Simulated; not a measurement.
# Simulated STM of Pb(331)

Aim: Tersoff-Hamann images and vacuum spectra of Pb(331).

Method: plane-wave DFT, PBEsol, built-in PAW, in the first sound run; inputs show where later runs differ.

**1. The structure**

The cell holds 8 atoms: 8 Pb. Its edges and angles: a = 3.500 Å, b = 7.827 Å, c = 24.949 Å, α = 90.0°, β = 90.0°, γ = 102.9°. Vacuum lies along c.

**2. Relaxing the slab**

The structure is relaxed first, because levels and dipoles at a surface follow the positions of the outer atoms.

Input file input.yaml:

```yaml
crystal:
  lattice:
    - [3.50017857, 0.0, 0.0]
    - [-1.75008928, 7.62846233, 0.0]
    - [0.0, 0.0, 24.9492551786]
  atoms:
    - { symbol: Pb, position: [0.05263158, 0.10526316, 0.3406915332] }
    - { symbol: Pb, position: [0.73684211, 0.47368421, 0.386208238] }
    - { symbol: Pb, position: [0.42105263, 0.84210526, 0.4317249428] }
    - { symbol: Pb, position: [0.10526316, 0.21052632, 0.4772416476] }
    - { symbol: Pb, position: [0.78947368, 0.57894737, 0.5227583524] }
    - { symbol: Pb, position: [0.47368421, 0.94736842, 0.5682750572] }
    - { symbol: Pb, position: [0.15789474, 0.31578947, 0.613791762] }
    - { symbol: Pb, position: [0.84210526, 0.68421053, 0.6593084668] }
kpoints:
  mp_grid: { grid: [8, 4, 1] }
hamiltonian:
  xc: pbesol
scf:
  occupations: { method: fermi_dirac, width: 0.1 }
  convergence: { dr2_threshold: 1.0e-08 }
efield:
  axis: 3
  dipole_correction: true
  ramp_position: 0.97
  ramp_width: 0.06
relax:
  f_tol: 0.015
  max_steps: 90
  constraints: [{ sites: [0, 1] }]
output:
  write_potential: true
  write_density: true
  volumetric_format: npy
```

Run with:

```console
$ dft run input.yaml --threads 4 --pin off --max-ram 12288MiB --backend cpu --events-out ev --progress --plain --runs-dir out
```

Numbers of over 12 decimals in the logs are rounded to 6 here.

The program printed:

```text
Warning: crystal.symmetry: narrowed to the stabiliser of the k-point mesh — unitary ops 2 → 1; excluded 1 operation that carries a point of the 8×4×1 mesh (shift [0, 0, 0]) off the mesh (the run samples exactly the mesh kpoints.mp_grid names, as under crystal.symmetry.detect: false, and its converged state has the mesh's symmetry, not the crystal's; ε∞, the Born charges and the force constants of a linear response (`dielectric:` by the response, `phonons.method: dfpt`) are averaged over those of the crystal's operations that the state keeps within a tolerance, where `mesh_tensors`, `unaveraged_element` or `gamma_mean_max_change_ev_ang2` stands beside them; [rest of the remark cut]
Engine: dft, aarch64-unknown-linux-gnu
Pseudopotentials: kind: paw
Pseudopotential: Pb, paw, valence charge 14, recommended cutoff 420 eV (normal), Pb.paw
Functional definition: PBEsol
  exchange = pbesol_x
  correlation = pbesol_c
Crystal: 8 atoms, lattice volume = 666.170 Å³
Basis set: ecut = 420 eV, 12975 PW (Γ), exchange–correlation on 48×108×360 points (8 copies of the dense FFT grid, shifted against one another)
Bands: 68, of which v1, the nominal top of the filled ones, is band 56 counted from 1 (55 counted from 0)
Symmetry: 1 space group operations
k-points: 18 of 32 (time reversal used)
Non-local potential: Pb, projectors of the file, l = 0: 2, l = 1: 2, l = 2: 2, l = 3: 2
PAW form: soft (Blöchl's): semilocal exchange-correlation on the pseudo side does not see the compensation charge
PAW frozen core: Pb, regenerated for the run's functional, and the local potential with it (the file was generated under x = pbe(κ = 0.804, μ = 0.219515), c = pbe(β = 0.066725))
PAW one-centre angular grid: Pb, 590 points (default); XC on 64 Gauss nodes
Initial density: superposition of atomic densities (neutral atoms: chi_scale 0, normalization atom), corrected by the library's trained network
Initial wavefunctions: pseudopotential atomic-orbital guess
Functional: x = pbesol(κ = 0.804, μ = 0.123457), c = pbesol(β = 0.046)
SCF iter   1: F=—  HF=-94038.060432 eV  |F-HF|=—  |Δ(HF+E_count)|=         —  Δρ=1.39e-3  dr2=1.87e-2  ethr=1.77e-3  p=-0.000 e·Å  D=-2.67e-11 V/Å  ΔV_dip=0.00 eV  dr2_dipole=1.11e-9  V_vac-E_F(+/−)=3.84/3.84 eV  ⟨swp⟩=9.1  Hψ=5251  notcnv=0
efield: sawtooth ramp at fractional position 0.9700 (set: `efield.ramp_position`, or a place that a band, a saddle search or an elastic batch's reference lends), width 0.0600; the density the first Hamiltonian is built on has a dipole p = -0.000 e·Å; the dipole correction subtracts the counter field D = -2.67e-11 V/Å, which shifts the + side's vacuum level by +0.00 eV against the − side's; the planar-averaged density in the ramp window peaks in size at 1.0e-5 e/Å³
preconditioner: auto → LDOS  [metal: Δε(μ)=0.059 eV  Ē_g=15.591 eV  σ=0.100 eV  W_gap=0.15  n_scr=92 (ndim 8)  ℏωp=15.2 eV  f_vac=0.569  D(μ)=4.56/eV (n_scr^D=18)  β→1.0]
SCF iter   2: F=—  HF=-94038.061531 eV  |F-HF|=—  |Δ(HF+E_count)|=   1.10e-3  Δρ=6.71e-4  dr2=2.65e-3  ethr=1.67e-5  p=0.000 e·Å  D=2.46e-6 V/Å  ΔV_dip=-0.00 eV  dr2_dipole=6.73e-8  V_vac-E_F(+/−)=3.83/3.83 eV  ⟨swp⟩=2.3  Hψ=2574  notcnv=0  defer=12
SCF iter   3: F=—  HF=-94038.060820 eV  |F-HF|=—  |Δ(HF+E_count)|=   7.11e-4  Δρ=2.04e-4  dr2=5.37e-4  ethr=2.36e-6  p=-0.000 e·Å  D=-1.29e-6 V/Å  ΔV_dip=0.00 eV  dr2_dipole=3.28e-9  V_vac-E_F(+/−)=3.82/3.82 eV  ⟨swp⟩=2.1  Hψ=2243  notcnv=0  defer=12
SCF iter   4: F=—  HF=-94038.060743 eV  |F-HF|=—  |Δ(HF+E_count)|=   7.74e-5  Δρ=5.70e-5  dr2=2.52e-5  ethr=4.80e-7  p=-0.000 e·Å  D=-4.30e-7 V/Å  ΔV_dip=0.00 eV  dr2_dipole=1.11e-10  V_vac-E_F(+/−)=3.82/3.82 eV  ⟨swp⟩=2.0  Hψ=2205  notcnv=0  defer=12
SCF iter   5: F=—  HF=-94038.060745 eV  |F-HF|=—  |Δ(HF+E_count)|=   1.84e-6  Δρ=1.50e-5  dr2=3.27e-6  ethr=2.25e-8  p=-0.000 e·Å  D=-3.75e-7 V/Å  ΔV_dip=0.00 eV  dr2_dipole=1.96e-10  V_vac-E_F(+/−)=3.82/3.82 eV  ⟨swp⟩=2.0  Hψ=2237  notcnv=0  defer=12
SCF iter   6: F=—  HF=-94038.060859 eV  |F-HF|=—  |Δ(HF+E_count)|=   1.14e-4  Δρ=4.03e-6  dr2=2.55e-7  ethr=2.92e-9  p=-0.000 e·Å  D=-1.54e-7 V/Å  ΔV_dip=0.00 eV  dr2_dipole=2.11e-11  V_vac-E_F(+/−)=3.82/3.82 eV  ⟨swp⟩=3.0  Hψ=2444  notcnv=0  defer=11
SCF iter   7: F=—  HF=-94038.060859 eV  |F-HF|=—  |Δ(HF+E_count)|=   1.05e-7  Δρ=1.79e-6  dr2=3.88e-8  ethr=2.28e-10  p=-0.000 e·Å  D=-2.32e-8 V/Å  ΔV_dip=0.00 eV  dr2_dipole=1.42e-14  V_vac-E_F(+/−)=3.82/3.82 eV  ⟨swp⟩=2.6  Hψ=2354  notcnv=0  defer=11
SCF iter   8: F=-94038.060859 eV  HF=-94038.060859 eV  |F-HF|=2.81e-9  |Δ(HF+E_count)|=   4.83e-9  Δρ=5.22e-7  dr2=4.08e-9  ethr=8.93e-12  p=-0.000 e·Å  D=-1.74e-8 V/Å  ΔV_dip=0.00 eV  dr2_dipole=7.95e-15  V_vac-E_F(+/−)=3.82/3.82 eV  ⟨swp⟩=9.7  Hψ=8879  notcnv=0
SCF 1 converged in 8 iterations: F = -94038.060859 eV  dr2 = 4.08e-9
  greatest PAW one-centre occupation: 0.979 electrons in one spin orbital (limit 2), on the Pb atom at site 0 (counted from 0), in its partial waves of l = 2
relax step   1: F+E_penalty+E_count = -94038.06085867 eV  Δ(F+E_penalty+E_count) = +0.000e0 eV  max|allowed force component| = 4.860e-1 eV/Å  Δτ_max = 0.0000 Å  (8 SCF iters, accepted)
Initial density: handed on by an earlier stage of this run
Initial wavefunctions: those handed on with the density
iter 1 solved again at ethr=1.16e-5 eV; its pass at ethr=3.10e-3 eV (dr2=1.29e-2 eV) is discarded
SCF iter   1: F=—  HF=-94038.176087 eV  |F-HF|=—  |Δ(HF+E_count)|=         —  Δρ=1.23e-3  dr2=1.34e-2  ethr=1.16e-5  p=-0.000 e·Å  D=-8.40e-8 V/Å  ΔV_dip=0.00 eV  dr2_dipole=1.17e-3  V_vac-E_F(+/−)=3.85/3.85 eV  ⟨swp⟩=2.1  Hψ=5040  notcnv=0  defer=9
efield: sawtooth ramp at fractional position 0.9700 (set: `efield.ramp_position`, or a place that a band, a saddle search or an elastic batch's reference lends), width 0.0600; the density the first Hamiltonian is built on has a dipole p = -0.000 e·Å; the dipole correction subtracts the counter field D = -8.40e-8 V/Å, which shifts the + side's vacuum level by +0.00 eV against the − side's; the planar-averaged density in the ramp window peaks in size at 3.9e-7 e/Å³
preconditioner: auto → LDOS  [metal: Δε(μ)=0.059 eV  Ē_g=15.673 eV  σ=0.100 eV  W_gap=0.15  n_scr=92 (ndim 8)  ℏωp=15.2 eV  f_vac=0.577  D(μ)=4.40/eV (n_scr^D=18)  β→1.0]
SCF iter   2: F=—  HF=-94038.174819 eV  |F-HF|=—  |Δ(HF+E_count)|=   1.27e-3  Δρ=4.76e-4  dr2=5.20e-3  ethr=1.16e-5  p=-0.003 e·Å  D=-7.36e-4 V/Å  ΔV_dip=0.02 eV  dr2_dipole=1.51e-3  V_vac-E_F(+/−)=3.87/3.85 eV  ⟨swp⟩=2.7  Hψ=2241  notcnv=0  defer=9
[...]
SCF iter   4: F=—  HF=-94038.208532 eV  |F-HF|=—  |Δ(HF+E_count)|=   8.68e-4  Δρ=5.54e-5  dr2=6.21e-5  ethr=2.85e-6  p=-0.002 e·Å  D=-4.56e-4 V/Å  ΔV_dip=0.01 eV  dr2_dipole=1.49e-5  V_vac-E_F(+/−)=3.89/3.88 eV  ⟨swp⟩=2.0  Hψ=2205  notcnv=0  defer=11
SCF iter   5: F=—  HF=-94038.208539 eV  |F-HF|=—  |Δ(HF+E_count)|=   7.30e-6  Δρ=1.85e-5  dr2=5.10e-6  ethr=5.55e-8  p=-0.002 e·Å  D=-4.80e-4 V/Å  ΔV_dip=0.01 eV  dr2_dipole=9.63e-7  V_vac-E_F(+/−)=3.89/3.88 eV  ⟨swp⟩=2.4  Hψ=2316  notcnv=0  defer=11
SCF iter   6: F=—  HF=-94038.208644 eV  |F-HF|=—  |Δ(HF+E_count)|=   1.05e-4  Δρ=5.03e-6  dr2=2.55e-7  ethr=4.55e-9  p=-0.002 e·Å  D=-4.82e-4 V/Å  ΔV_dip=0.01 eV  dr2_dipole=9.50e-11  V_vac-E_F(+/−)=3.89/3.88 eV  ⟨swp⟩=2.0  Hψ=2177  notcnv=0  defer=11
SCF iter   7: F=—  HF=-94038.208645 eV  |F-HF|=—  |Δ(HF+E_count)|=   3.54e-7  Δρ=1.97e-6  dr2=4.22e-8  ethr=2.27e-10  p=-0.002 e·Å  D=-4.86e-4 V/Å  ΔV_dip=0.01 eV  dr2_dipole=3.17e-9  V_vac-E_F(+/−)=3.89/3.88 eV  ⟨swp⟩=2.0  Hψ=2184  notcnv=0  defer=11
SCF iter   8: F=-94038.208645 eV  HF=-94038.208645 eV  |F-HF|=1.25e-8  |Δ(HF+E_count)|=   2.63e-8  Δρ=4.92e-7  dr2=2.75e-9  ethr=8.93e-12  p=-0.002 e·Å  D=-4.84e-4 V/Å  ΔV_dip=0.01 eV  dr2_dipole=2.25e-11  V_vac-E_F(+/−)=3.89/3.88 eV  ⟨swp⟩=9.7  Hψ=9307  notcnv=0
SCF 3 converged in 8 iterations: F = -94038.208645 eV  dr2 = 2.75e-9
relax step   3: F+E_penalty+E_count = -94038.20864485 eV  Δ(F+E_penalty+E_count) = -3.421e-2 eV  max|allowed force component| = 5.868e-2 eV/Å  Δτ_max = 0.1936 Å  (8 SCF iters, accepted)
[...]
relax step   4: F+E_penalty+E_count = -94038.18978991 eV  Δ(F+E_penalty+E_count) = +1.885e-2 eV  max|allowed force component| = 1.565e-1 eV/Å  Δτ_max = 0.1362 Å  (7 SCF iters, rejected (line search))
SCF iter   1: F=—  HF=-94038.212176 eV  |F-HF|=—  |Δ(HF+E_count)|=         —  Δρ=6.49e-4  dr2=4.55e-3  ethr=5.06e-5  p=-0.001 e·Å  D=-2.14e-4 V/Å  ΔV_dip=0.01 eV  dr2_dipole=9.76e-5  V_vac-E_F(+/−)=3.87/3.86 eV  ⟨swp⟩=6.2  Hψ=4163  notcnv=0  defer=10
efield: sawtooth ramp at fractional position 0.9700 (set: `efield.ramp_position`, or a place that a band, a saddle search or an elastic batch's reference lends), width 0.0600; the density the first Hamiltonian is built on has a dipole p = -0.001 e·Å; the dipole correction subtracts the counter field D = -2.14e-4 V/Å, which shifts the + side's vacuum level by +0.01 eV against the − side's; the planar-averaged density in the ramp window peaks in size at 3.9e-7 e/Å³
preconditioner: auto → LDOS  [metal: Δε(μ)=0.033 eV  Ē_g=15.716 eV  σ=0.100 eV  W_gap=0.08  n_scr=92 (ndim 8)  ℏωp=15.2 eV  f_vac=0.584  D(μ)=4.39/eV (n_scr^D=18)  β→1.0]
SCF iter   2: F=—  HF=-94038.211357 eV  |F-HF|=—  |Δ(HF+E_count)|=   8.19e-4  Δρ=3.16e-4  dr2=8.70e-4  ethr=4.07e-6  p=-0.001 e·Å  D=-3.64e-4 V/Å  ΔV_dip=0.01 eV  dr2_dipole=1.68e-6  V_vac-E_F(+/−)=3.88/3.87 eV  ⟨swp⟩=2.0  Hψ=2419  notcnv=0  defer=12
SCF iter   3: F=—  HF=-94038.211195 eV  |F-HF|=—  |Δ(HF+E_count)|=   1.62e-4  Δρ=1.44e-4  dr2=1.74e-4  ethr=7.77e-7  p=-0.001 e·Å  D=-3.45e-4 V/Å  ΔV_dip=0.01 eV  dr2_dipole=1.09e-7  V_vac-E_F(+/−)=3.88/3.87 eV  ⟨swp⟩=2.0  Hψ=2225  notcnv=0  defer=12
SCF iter   4: F=—  HF=-94038.211149 eV  |F-HF|=—  |Δ(HF+E_count)|=   4.59e-5  Δρ=3.68e-5  dr2=1.15e-5  ethr=1.55e-7  p=-0.001 e·Å  D=-3.37e-4 V/Å  ΔV_dip=0.01 eV  dr2_dipole=5.80e-8  V_vac-E_F(+/−)=3.88/3.87 eV  ⟨swp⟩=2.0  Hψ=2187  notcnv=0  defer=12
SCF iter   5: F=—  HF=-94038.211141 eV  |F-HF|=—  |Δ(HF+E_count)|=   7.93e-6  Δρ=9.18e-6  dr2=7.58e-7  ethr=1.03e-8  p=-0.001 e·Å  D=-3.30e-4 V/Å  ΔV_dip=0.01 eV  dr2_dipole=4.46e-9  V_vac-E_F(+/−)=3.88/3.87 eV  ⟨swp⟩=2.0  Hψ=2216  notcnv=0  defer=12
SCF iter   6: F=—  HF=-94038.211250 eV  |F-HF|=—  |Δ(HF+E_count)|=   1.09e-4  Δρ=1.85e-6  dr2=2.99e-8  ethr=6.77e-10  p=-0.001 e·Å  D=-3.27e-4 V/Å  ΔV_dip=0.01 eV  dr2_dipole=8.35e-12  V_vac-E_F(+/−)=3.88/3.87 eV  ⟨swp⟩=2.0  Hψ=2254  notcnv=0  defer=10
SCF iter   7: F=-94038.211250 eV  HF=-94038.211250 eV  |F-HF|=4.55e-9  |Δ(HF+E_count)|=   1.98e-8  Δρ=5.21e-7  dr2=2.61e-9  ethr=8.93e-12  p=-0.001 e·Å  D=-3.25e-4 V/Å  ΔV_dip=0.01 eV  dr2_dipole=1.65e-12  V_vac-E_F(+/−)=3.88/3.87 eV  ⟨swp⟩=9.8  Hψ=9255  notcnv=0
SCF 5 converged in 7 iterations: F = -94038.211250 eV  dr2 = 2.61e-9
relax step   5: F+E_penalty+E_count = -94038.21124992 eV  Δ(F+E_penalty+E_count) = -2.605e-3 eV  max|allowed force component| = 8.751e-3 eV/Å  Δτ_max = 0.0340 Å  (7 SCF iters, accepted)
NSCF: frozen V_eff on 18 k-points
the band table was solved once a step of the walk had ended and its energy, with any forces and stress, was formed, with the checks that follow a solve (6039 applications of the Hamiltonian). They found nothing against the state; the energy, forces and stress were not computed again (output.eigenvalues in the input reference)
SCF converged after 7 iterations
Free energy (F): -94038.211250 eV
Harris-Foulkes:  -94038.211250 eV  (|F-HF|=4.55e-9)
Internal energy: -94038.070562 eV  (E = F + TS)
E sigma→0 (E₀):  -94038.140906 eV
Entropy (-TS):   -0.140688 eV (-17.586 meV/atom)
Fermi energy:    1.450140 eV
Dipole field:    D = -0.000324 V/Å  (p = -0.001192 e·Å, saw-weighted, corrected)
Work function:   Φ+ = 3.8758 eV   Φ− = 3.8677 eV
Levels:          The Fermi level and band energies are counted from a zero that moves with the ramp; work functions are not
--- Per-component energies (eV) ---
  E_band       = -1343.361792
  E_kinetic    = 2311.247718
  E_local      = -83104.698765  (includes V_loc(G=0)·N_el)
  E_nonlocal   = 2812.925771
  E_hartree    = 40189.879646
  E_xc         = -1749.952500
  E_vxc        = -1059.065134  (∫ρ·V_xc dr)
  E_paw        = -82045.342190  (= ΣΔE_a)
  E_vpaw       = -2683.527989  (= ΣTr[D̂ρ^β])
  E_aug_tail   = 0.000379  (compensation charges beyond the density's cutoff)
  E_efield     = 0.000000  (sawtooth field / dipole correction)
  E_vefield    = -0.006139  (∫n·V_field dr)
  E_ewald      = 27547.372446
  E_core_change = 0.496933  (= ΣΔE_core)
  E_smearing   = -0.140688  (= −TS)
  E_closure    = -0.000000  (closes the sum)
  Σ components = -94038.211250   (vs F -94038.211250, Δ=0.00e0)
--- Forces (eV/Å), atoms counted from 1 ---
  atom   1  Pb    -0.01231533     0.23466402     0.13734015
  atom   2  Pb     0.00936207    -0.22394235    -0.12927961
  atom   3  Pb     0.00085438    -0.00405869    -0.00875123
  atom   4  Pb     0.00082871     0.00003857    -0.00180280
  atom   5  Pb     0.00156385    -0.00511110     0.00055144
  atom   6  Pb    -0.00001324     0.00536552     0.00266875
  atom   7  Pb     0.00085695    -0.00564141     0.00711961
  atom   8  Pb    -0.00113742    -0.00131543    -0.00784760
  max |Σ_I F_I| component: 1.27e-6 eV/Å
--- Band table (eV; the first three rows and the last of 18) ---
  k-point 0: bands = [... 52 lower, 0.7171, 1.0696, 2.1265, 2.6341, 2.6812, 3.4872, 3.8327, 4.2696, ... 8 higher]
  k-point 1: bands = [... 52 lower, 0.3662, 0.9209, 1.4417, 2.4577, 3.0602, 3.4982, 3.8144, 3.9961, ... 8 higher]
  k-point 2: bands = [... 52 lower, 0.7202, 0.7798, 1.2745, 2.1681, 3.0262, 3.4289, 3.5338, 3.7940, ... 8 higher]
  k-point 17: bands = [... 52 lower, -0.8652, -0.4658, -0.4043, -0.1435, 1.3339, 1.4896, 2.3764, 2.6682, ... 8 higher]
--- Relaxed structure (5 steps of the walk, 4 accepted, 0 SCFs on fresh bases) ---
  F+E_penalty+E_count = -94038.21124992 eV   max|allowed force component| = 8.751e-3 eV/Å
  atoms:
    - { symbol: Pb, position: [0.052632, 0.105263, 0.3406915332] }
    - { symbol: Pb, position: [0.736842105, 0.473684, 0.386208238] }
    - { symbol: Pb, position: [0.422882, 0.848394, 0.423647] }
    - { symbol: Pb, position: [0.106633, 0.209658, 0.471009] }
    - { symbol: Pb, position: [0.793379, 0.585819, 0.514959] }
    - { symbol: Pb, position: [0.479249, 0.947269, 0.563295] }
    - { symbol: Pb, position: [0.166243, 0.328092, 0.601564] }
    - { symbol: Pb, position: [0.844944, 0.674152, 0.644326] }
```

Wall time 1.8 min (4 threads of Arm Neoverse V1, shared host); peak memory 1.5 GiB.

The steps of the relaxation:

```
step  energy less that of the first step (eV)  largest force component (eV/Å)
   1                                   0.0000                          0.4860
   2                                  -0.1136                          0.1794
   3                                  -0.1478                          0.0587
   4                                  -0.1289                          0.1565
   5                                  -0.1504                          0.0088
```

Relaxation step 4 was tried and not accepted.

The atoms that moved most (Å):

```
atom      dx      dy      dz  length
 Pb8   0.028  -0.077  -0.374   0.383
 Pb7   0.008   0.094  -0.305   0.319
 Pb3  -0.005   0.048  -0.202   0.207
 Pb5   0.002   0.052  -0.195   0.202
 Pb4   0.006  -0.007  -0.155   0.156
 Pb6   0.020  -0.001  -0.124   0.126
```

Final coordinates:

```cif
data_structure
_symmetry_space_group_name_H-M 'P 1'
_symmetry_Int_Tables_number 1
_cell_length_a 3.5002
_cell_length_b 7.8266
_cell_length_c 24.9493
_cell_angle_alpha 90.000
_cell_angle_beta 90.000
_cell_angle_gamma 102.921
_cell_volume 666.17
loop_
_atom_site_label
_atom_site_type_symbol
_atom_site_fract_x
_atom_site_fract_y
_atom_site_fract_z
_atom_site_occupancy
Pb1 Pb 0.05263 0.10526 0.34069 1
Pb2 Pb 0.73684 0.47368 0.38621 1
Pb3 Pb 0.42288 0.84839 0.42365 1
Pb4 Pb 0.10663 0.20966 0.47101 1
Pb5 Pb 0.79338 0.58582 0.51496 1
Pb6 Pb 0.47925 0.94727 0.56329 1
Pb7 Pb 0.16624 0.32809 0.60156 1
Pb8 Pb 0.84494 0.67415 0.64433 1
```

This step gave:

```
energy at zero smearing   : -94038.1409 eV
work function, upper face : 3.876 eV
dipole along the normal   : -0.001192 e·Å
```

The relaxation took 5 steps and lowered the energy by 0.15 eV; the largest force on the free atoms ends at 0.0088 eV/Å.

The work function of the upper face is 3.88 eV.

(Part 1 of 4 ends here.)

[Logs are printed without paths, hosts, clocks, repeated set-up lines and the standing remarks that a program may print on its own settings, such as how far it seeks lower states.]

[Hosts, paths, dates, database ids (printed as entryN), source tags and the programs' standing remarks are cut or masked in the printed files.]
